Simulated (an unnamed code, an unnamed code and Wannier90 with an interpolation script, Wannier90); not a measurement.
# Settings in Wannier-interpolated G0W0: BN (Qingsongite)

Wanted: errors and cost of interpolated bands of BN (Qingsongite) under coarser or faulty settings.

Program: Wannier90 4.0.3. Level of theory: maximally localised Wannier functions from the overlaps of LDA states (plane waves, PAW). Results are calculated unless marked as measured.

**1. Starting point**

Symmetry: F-43m, No. 216, cubic system. The conventional cell has a = 3.615 Å, b = 3.615 Å, c = 3.615 Å, α = 90.00°, β = 90.00°, γ = 90.00°. Nearest to B lie 4 N at 1.57 Å. N has 4 B at 1.57 Å nearest. Farther neighbours and most contacts between anions are not listed.

As a file:

```cif
data_structure
_symmetry_space_group_name_H-M 'F-43m'
_symmetry_Int_Tables_number 216
_cell_length_a 3.6150
_cell_length_b 3.6150
_cell_length_c 3.6150
_cell_angle_alpha 90.000
_cell_angle_beta 90.000
_cell_angle_gamma 90.000
_cell_volume 47.24
loop_
_atom_site_label
_atom_site_type_symbol
_atom_site_symmetry_multiplicity
_atom_site_Wyckoff_symbol
_atom_site_fract_x
_atom_site_fract_y
_atom_site_fract_z
_atom_site_occupancy
B1 B 4 a 0.00000 0.00000 0.00000 1
N1 N 4 c 0.25000 0.25000 0.25000 1
```

The cell and positions come from the Crystallography Open Database and are kept as given unless a step says otherwise.

**2. Wannier model on 10×10×10, by Wannier90**

Localised functions give a small Hamiltonian that interpolates between mesh points at no cost.

File w.win:

```
num_iter = 1200
conv_tol = 1.0e-8
conv_window = 5
dis_num_iter = 4000
dis_conv_tol = 1.0e-8
dis_mix_ratio = 0.7
write_hr = true
use_ws_distance = false
num_print_cycles = 50
! dft wannier90 interface
! projections by site (counted from 0) and shell: 0 2S, 0 2P, 1 2P
! states of the run's bands (counted from 1): 1-9
num_bands = 9
num_wann  = 7
dis_win_min = 0.07
dis_win_max = 31.92
dis_froz_min = 0.07
dis_froz_max = 18.28
guiding_centres = true

begin unit_cell_cart
Ang
                      0.0                   1.8075                   1.8075
                   1.8075                      0.0                   1.8075
                   1.8075                   1.8075                      0.0
end unit_cell_cart

begin atoms_frac
B                        0.0                      0.0                      0.0
N                       0.75                     0.75                     0.75
end atoms_frac

mp_grid = 10 10 10

[... the mesh's points ...]
```

On the command line:

```console
> OMP_NUM_THREADS=1 mpirun -n 8 wannier90.x w > wannier90.x.log
```

Numbers of over 12 decimals in the logs are rounded to 6 here.

What it wrote:

```text
TEM
                                    ------

                              Lattice Vectors (Ang)
                    a_1     0.000000   1.807500   1.807500
                    a_2     1.807500   0.000000   1.807500
                    a_3     1.807500   1.807500   0.000000

                   Unit Cell Volume:      11.81041  (Ang^3)

                        Reciprocal-Space Vectors (Ang^-1)
                    b_1    -1.738087   1.738087   1.738087
                    b_2     1.738087  -1.738087   1.738087
                    b_3     1.738087   1.738087  -1.738087

 *----------------------------------------------------------------------------*
 |   Site       Fractional Coordinate          Cartesian Coordinate (Ang)     |
 +----------------------------------------------------------------------------+
 | b    1   0.00000   0.00000   0.00000   |    0.00000   0.00000   0.00000    |
 | n    1   0.75000   0.75000   0.75000   |    2.71125   2.71125   2.71125    |
 *----------------------------------------------------------------------------*
                                ------------
                                K-POINT GRID
                                ------------

             Grid size = 10 x 10 x 10      Total points = 1000

 *---------------------------------- MAIN ------------------------------------*
 |  Number of Wannier Functions               :                 7             |
 |  Number of Objective Wannier Functions     :                 7             |
 |  Number of input Bloch states              :                 9             |
 |  Output verbosity (1=low, 5=high)          :                 1             |
 |  Timing Level (1=low, 5=high)              :                 1             |
 |  Optimisation (0=memory, 3=speed)          :                 3             |
 |  Length Unit                               :               Ang             |
 |  Post-processing setup (write *.nnkp)      :                 F             |
 |  Using Gamma-only branch of algorithms     :                 F             |
 *----------------------------------------------------------------------------*
 *------------------------------- WANNIERISE ---------------------------------*
 |  Total number of iterations                :              1200             |
 |  Number of CG steps before reset           :                 5             |
 |  Trial step length for line search         :             2.000             |
 |  Convergence tolerence                     :         0.100E-07             |
 |  Convergence window                        :                 5             |
 |  Iterations between writing output         :                50             |
 |  Iterations between backing up to disk     :               100             |
 |  Write r^2_nm to file                      :                 F             |
[...]
+--------------------------------------------------------------------+<-- CONV

 ------------------------------------------------------------------------------
 Initial State
  WF centre and spread    1  ( -0.000000,  0.000000,  0.000000 )     1.52262130
  WF centre and spread    2  ( -0.000000,  0.000000,  0.000000 )     1.36369101
  WF centre and spread    3  ( -0.000000,  0.000000,  0.000000 )     1.36369101
[...]
Sum of centres and spreads (  8.133750,  8.133750,  8.133750 )     8.02790427

      0     0.803E+01     0.0000000000        8.0279042685       0.42  <-- CONV
        O_D=      0.0437701 O_OD=      2.5162116 O_TOT=      8.0279043 <-- SPRD
 ------------------------------------------------------------------------------
 Cycle:      1
[...]
Sum of centres and spreads (  8.133750,  8.133750,  8.133750 )     7.77029765

      1    -0.258E+00     0.1162459397        7.7702976465       0.43  <-- CONV
        O_D=      0.0505286 O_OD=      2.2518465 O_TOT=      7.7702976 <-- SPRD
 Delta: O_D=  0.6758444E-02 O_OD= -0.2643651E+00 O_TOT= -0.2576066E+00 <-- DLTA
 ------------------------------------------------------------------------------
 Cycle:     50
[...]
Sum of centres and spreads (  8.133750,  8.133750,  8.133750 )     7.53171209

     50    -0.925E-09     0.0000140242        7.5317120945       0.83  <-- CONV
        O_D=      0.0497193 O_OD=      2.0140703 O_TOT=      7.5317121 <-- SPRD
 Delta: O_D= -0.3691954E-07 O_OD=  0.3599492E-07 O_TOT= -0.9246142E-09 <-- DLTA
 ------------------------------------------------------------------------------

             <<<     Delta < 1.000E-08  over  5 iterations     >>>
             <<< Wannierisation convergence criteria satisfied >>>

 Final State
[...]
WF centre and spread    6  (  2.711250,  2.711250,  2.711250 )     0.71575955
  WF centre and spread    7  (  2.711250,  2.711250,  2.711250 )     0.71575955
  Sum of centres and spreads (  8.133750,  8.133750,  8.133750 )     7.53171209

         Spreads (Ang^2)       Omega I      =     5.467922538
        ================       Omega D      =     0.049719259
                               Omega OD     =     2.014070298
    Final Spread (Ang^2)       Omega Total  =     7.531712095
 ------------------------------------------------------------------------------

 Writing checkpoint file w.chk... done

 *---------------------------------------------------------------------------*
 |                               PLOTTING                                    |
 *---------------------------------------------------------------------------*

 All done: wannier90 exiting
```

This step gave:

| Item | Value |
| --- | --- |
| gauge-invariant spread | 5.468 Å² |
| diagonal spread | 0.04972 Å² |
| off-diagonal spread | 2.014 Å² |
| total spread | 7.532 Å² |
| disentanglement steps | 158 |
| r.m.s. interpolation error | 0.004745 eV |
| r.m.s. error near the gap | 0.007322 eV |

Near the gap the model misses directly solved bands by 7.3 meV r.m.s. and by 31 meV at most in the window tested. This tests the starting bands, not the corrections carried with them.

**3. Wannier model on 10×10×10, by the program's own minimiser**

This step: maximally localised Wannier functions, LDA, plane waves, PAW.

File input.yaml:

```yaml
crystal:
  lattice:
    - [0.0, 1.8075, 1.8075]
    - [1.8075, 0.0, 1.8075]
    - [1.8075, 1.8075, 0.0]
  atoms:
    - { symbol: B, position: [0.0, 0.0, 0.0] }
    - { symbol: "N", position: [0.75, 0.75, 0.75] }
kpoints:
  mp_grid: { grid: [10, 10, 10] }
hamiltonian:
  xc: lda
scf:
  occupations: { method: fixed }
  n_extra_bands: 30
output:
  wannier:
    kmesh: [10, 10, 10]
    projections:
      - { species: B, l: s, shell: 2 }
      - { species: B, l: p, shell: 2 }
      - { species: "N", l: p, shell: 2 }
    minimise: true
    write_hr: true
    seedname: w
    conv_tol: 1.0e-06
    max_iter: 20000
    stability_check: false
    disentanglement:
      window: [0.07, 31.92]
      frozen_window: [0.07, 18.28]
      conv_tol: 1.0e-08
```

On the command line:

```console
> dft run input.yaml --threads 12 --pin off --max-ram 22118MiB --backend cpu --events-out ev --progress --plain --runs-dir out
```

What it wrote:

```text
scf.n_extra_bands = 30 over 4 filled bands (N_el = 8.0): the run solves 34 bands
Engine: dft, aarch64-unknown-linux-gnu
Pseudopotentials: kind: paw
Pseudopotential: B, paw, valence charge 3, recommended cutoff 420 eV (normal), B.paw
Pseudopotential: N, paw, valence charge 5, recommended cutoff 420 eV (normal), N.paw
Functional definition: SPW92
  exchange = slater_x
  correlation = pw_c
Crystal: 2 atoms, lattice volume = 11.810 Å³
Basis set: ecut = 420 eV, 259 PW (Γ)
Bands: 34, of which v1, the nominal top of the filled ones, is band 4 counted from 1 (3 counted from 0)
Symmetry: 24 space group operations
Space group: F-43m (ITA 216), of the structure as read, at distance tolerance 2.3e-5 Å
k-points: 47 of 1000 (time reversal used)
Non-local potential: B, projectors of the file, l = 0: 2, l = 1: 2, l = 2: 1
Non-local potential: N, projectors of the file, l = 0: 2, l = 1: 2, l = 2: 1
PAW form: soft (Blöchl's): semilocal exchange-correlation on the pseudo side does not see the compensation charge
PAW frozen core: B, regenerated for the run's functional, and the local potential with it (the file was generated under x = pbe(κ = 0.804, μ = 0.219515), c = pbe(β = 0.066725))
PAW frozen core: N, regenerated for the run's functional, and the local potential with it (the file was generated under x = pbe(κ = 0.804, μ = 0.219515), c = pbe(β = 0.066725))
PAW one-centre angular grid: B, 110 points (default); XC on 64 Gauss nodes
PAW one-centre angular grid: N, 110 points (default); XC on 64 Gauss nodes
Initial density: superposition of atomic densities (neutral atoms: chi_scale 0, normalization atom), corrected by the library's trained network
[...]
SCF 1 converged in 6 iterations: F = -526.456775 eV  dr2 = 1.33e-9
[...]
NSCF: frozen V_eff on 50 k-points
the Wannier pass solved 50 of the 1000 points of its mesh, and has the states at the others by symmetry: states obtained by the crystal's operations at points that were solved too leave a residual of 6.03e-13 eV (read by the count's bands and the next), within 5.56e-6 eV
SCF converged after 6 iterations
Free energy (F): -526.456775 eV
Harris-Foulkes:  -526.456775 eV  (|F-HF|=3.26e-10)
Internal energy: -526.456775 eV  (E = F + TS)
E sigma→0 (E₀):  -526.456775 eV
Fermi energy:    10.922515 eV
--- Per-component energies (eV) ---
  E_band       = 24.804455
  E_kinetic    = 185.143341
  E_local      = -176.546471  (includes V_loc(G=0)·N_el)
  E_nonlocal   = 58.496857
  E_hartree    = 48.600820
  E_xc         = -92.554125
  E_vxc        = -115.539481  (∫ρ·V_xc dr)
  E_paw        = -191.338525  (= ΣΔE_a)
  E_vpaw       = -23.951748  (= ΣTr[D̂ρ^β])
  E_aug_tail   = 0.000099  (compensation charges beyond the density's cutoff)
  E_ewald      = -358.384650
  E_core_change = 0.125878  (= ΣΔE_core)
  E_smearing   = -0.000000  (= −TS)
  E_closure    = -0.000000  (closes the sum)
  Σ components = -526.456775   (vs F -526.456775, Δ=0.00e0)
--- Band table (eV; the first three rows and the last of 47) ---
  k-point 0: bands = [-9.1515, 10.9225, 10.9225, 10.9225, 19.6195, 19.6195, 19.6195, 21.3340, ... 26 higher]
  k-point 1: bands = [-8.9074, 9.6649, 10.6676, 10.6676, 19.9179, 20.0027, 20.0027, 22.0896, ... 26 higher]
  k-point 2: bands = [-8.1880, 6.9623, 10.0943, 10.0943, 20.3459, 20.7948, 20.7948, 23.6677, ... 26 higher]
  k-point 46: bands = [-3.1951, 3.0653, 4.3152, 4.5004, 19.5518, 23.8293, 24.9305, 26.8060, ... 26 higher]
Wannier search: line search 1 of at most 20000: gauge-dependent spread (as the search counts it) 2.3024217 Å², largest recent change 2.6e-1 Å² against conv_tol 1.0e-6 Å², 0 stops escaped
```

Elapsed: 2.5 s, on 12 threads; peak memory 0.46 GiB; 6.3 s of CPU time.

In the SCF lines HF is the Harris–Foulkes energy and dr2 the Hartree energy of the density residual, in eV; the loop may stop once dr2 is under the threshold and the program's other checks hold. Hψ counts applications of the Hamiltonian.

Numbers from this step:

| Item | Value |
| --- | --- |
| gauge-invariant spread | 5.468 Å² |
| diagonal spread | 0.04974 Å² |
| off-diagonal spread | 2.014 Å² |
| total spread | 7.532 Å² |
| least projectability | 0.09736 |
| localisation steps | 34 |
| disentanglement steps | 121 |
| r.m.s. interpolation error | 0.004747 eV |
| r.m.s. error near the gap | 0.007326 eV |

Near the gap the model misses directly solved bands by 7.3 meV r.m.s. and by 31 meV at most in the window tested. This tests the starting bands, not the corrections carried with them.

Frozen up to 7.36 eV; above it the model need not follow the bands. The electronic bands at the labelled points (eV, zero at the valence-band top; v1 is the highest filled band, c1 the lowest empty one):

| point | v3 | v2 | v1 | c1 | c2 | c3 | c4 |
| --- | --- | --- | --- | --- | --- | --- | --- |
| Γ | 0.00 | 0.00 | 0.00 | 8.70 | 8.70 | 8.70 | 10.41 |
| halfway | -3.91 | -3.03 | -3.03 | 6.69 | 12.54 | 13.28 | 13.28 |
| X | -8.88 | -4.92 | -4.92 | 4.36 | 12.61 | 17.69 | 17.69 |
| halfway | -8.67 | -6.00 | -4.71 | 5.33 | 13.20 | 17.11 | 17.41 |
| U | -8.07 | -7.72 | -4.09 | 6.84 | 14.49 | 15.64 | 16.61 |
| jump to K | -8.07 | -7.72 | -4.09 | 6.84 | 14.49 | 15.64 | 16.61 |
| halfway | -5.71 | -3.92 | -1.12 | 10.57 | 10.58 | 11.08 | 13.50 |
| Γ | 0.00 | 0.00 | 0.00 | 8.70 | 8.70 | 8.70 | 10.41 |
| halfway | -5.45 | -1.13 | -1.13 | 9.62 | 10.21 | 10.21 | 13.47 |
| L | -10.71 | -1.95 | -1.95 | 10.20 | 10.58 | 10.58 | 15.01 |
| halfway | -9.71 | -4.81 | -3.47 | 9.58 | 11.34 | 14.30 | 15.60 |
| W | -7.50 | -7.02 | -6.56 | 9.44 | 13.21 | 14.67 | 17.42 |
| halfway | -8.46 | -5.81 | -5.73 | 6.43 | 13.55 | 16.07 | 17.58 |
| X | -8.88 | -4.92 | -4.92 | 4.36 | 12.61 | 17.69 | 17.69 |

The same for Kohn-Sham, solved directly:

| point | v3 | v2 | v1 | c1 | c2 | c3 | c4 |
| --- | --- | --- | --- | --- | --- | --- | --- |
| Γ | 0.00 | 0.00 | 0.00 | 8.70 | 8.70 | 8.70 | 10.41 |
| X | -8.88 | -4.92 | -4.92 | 4.36 | 9.17 | 17.69 | 17.69 |
| U | -8.07 | -7.72 | -4.09 | 6.81 | 12.78 | 15.64 | 16.51 |
| K | -8.07 | -7.72 | -4.09 | 6.81 | 12.78 | 15.64 | 16.51 |
| Γ | 0.00 | 0.00 | 0.00 | 8.70 | 8.70 | 8.70 | 10.41 |
| L | -10.71 | -1.95 | -1.95 | 10.20 | 10.58 | 10.58 | 15.01 |
| W | -7.50 | -7.02 | -6.56 | 9.44 | 13.22 | 14.26 | 14.66 |
| X | -8.88 | -4.92 | -4.92 | 4.36 | 9.17 | 17.69 | 17.69 |

The first set of electronic bands as a text plot (rows in eV, shown from -8.0 to 10.4 only):

```
   10.0 |  +                   + ++++      +++++++++++
    9.2 | +                  ++   ++++   +++          ++++++
    8.4 |+++                +        ++++
    7.7 |   +              +                                +
    6.9 |    +++          +                                  +
    6.2 |       +       ++
    5.4 |        +     +                                      +
    4.6 |         +++++                                        ++
    3.9 |
    3.1 |
    2.3 |
    1.6 |
    0.8 |
    0.0 |**                       ********
   -0.7 |  *                     *  **    **
   -1.5 |   *                  ** ***    *  ****
   -2.3 |    **              **           *     *****
   -3.0 |    ***            *    ***                **
   -3.8 |      **         **    *          *         ***
   -4.6 |        *********       *                    * *
   -5.3 |       *     *        *            *          *      ***
   -6.1 |        *     *     ** *                       **  **
   -6.9 |               *   *  *             *           ***
   -7.6 |         **     *** **                          ***
         Γ           X  U|K            Γ         L        W     X
```

(Continued in part 2 of 2.)

[Paths, hosts, dates, memory and timing lines, banners, echoed tables and standing remarks are left out of the program output.]

[Logs are printed without paths, hosts, clocks, repeated set-up lines and the standing remarks that a program may print on its own settings, such as how far it seeks lower states.]

[Runs of the session that timed out or met a known fault of the program may be left out.]

[Hosts, paths, dates, database ids (printed as entryN), source tags and the programs' standing remarks are cut or masked in the printed files.]
